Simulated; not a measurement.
# Calculated records

**NbGa2 (built on the sites of a database entry of NbB2): phonons and vibrational spectra**

Symmetry: P6/mmm, No. 191, hexagonal system. The conventional cell has a = 4.435 Å, b = 4.435 Å, c = 2.761 Å, α = 90.00°, β = 90.00°, γ = 120.00°. Nearest to Nb lie 2 Nb at 2.76 Å and 12 Ga at 2.91 Å. Nearest to Ga lie 5 Ga at 2.56 to 2.76 Å and 6 Nb at 2.91 Å. Farther neighbours are not listed.

```xyz
3
Lattice="4.4348 0.0000 0.0000 -2.2174 3.8407 0.0000 0.0000 0.0000 2.7611" Properties=species:S:1:pos:R:3 pbc="T T T"
Nb    0.0000    0.0000    0.0000
Ga    0.0000    2.5604    1.3805
Ga    2.2174    1.2802    1.3805
```

* method: DFT PBE+D3(BJ), scalar-relativistic, plane waves, PAW
* program: unnamed code
* settings of one run: cutoff 420 eV, 12×12×16 k-mesh, 3×3×4 q-mesh, Methfessel-Paxton occupations, smearing width 0.2 eV
* cost: 5 runs, 15 min in all on 8 threads of Arm Neoverse N1, shared host (the runs of this entry)
* notes: The structure was built from a prototype and need not be the compound’s stable phase. With no gap, or one that is small against the smearing, the frequencies hang on the k mesh and the smearing, most of all near Kohn anomalies. The phonon runs are without spin polarisation, although the cell has an odd electron count. In the phonons the program treats the change of the C6 weights of the dispersion term with coordination only in part. The starting cell was built on a prototype and not taken from a measurement, so the phase need not exist. These are harmonic frequencies at zero temperature: anharmonic shifts, linewidths and thermal expansion are left out.
* space group after relaxation (within 0.01 Å): P6/mmm
* volume per atom: 15.7 Å³
* electronic character: no gap on this mesh
* highest optical mode at the zone centre (no LO-TO term): 226 cm⁻¹
* lowest optical zone-centre mode: 83.1 cm⁻¹
* lowest mode on the q mesh (acoustic modes at Γ apart): 43.5 cm⁻¹
* highest frequency on the path or at a solved wavevector: 271 cm⁻¹
* zero-point energy per atom: 29.1 meV
* heat capacity at 300 K: 23.7 J/(mol atoms K)
* vibrational entropy at 300 K: 34.6 J/(mol atoms K)
* Debye temperature (second moment): 309 K
* imaginary modes on the 3×3×4 q mesh: none

The structure is a minimum as far as tested: no mode is imaginary at the 9 irreducible wavevectors of the 3×3×4 mesh, and the softest away from the acoustic zeros lies at 43 cm⁻¹. The optical modes at Γ span 83 to 226 cm⁻¹.

[Logs are printed without paths, hosts, clocks, repeated set-up lines and the standing remarks that a program may print on its own settings, such as how far it seeks lower states.]

[Hosts, paths, dates, database ids (printed as entryN), source tags and the programs' standing remarks are cut or masked in the printed files.]
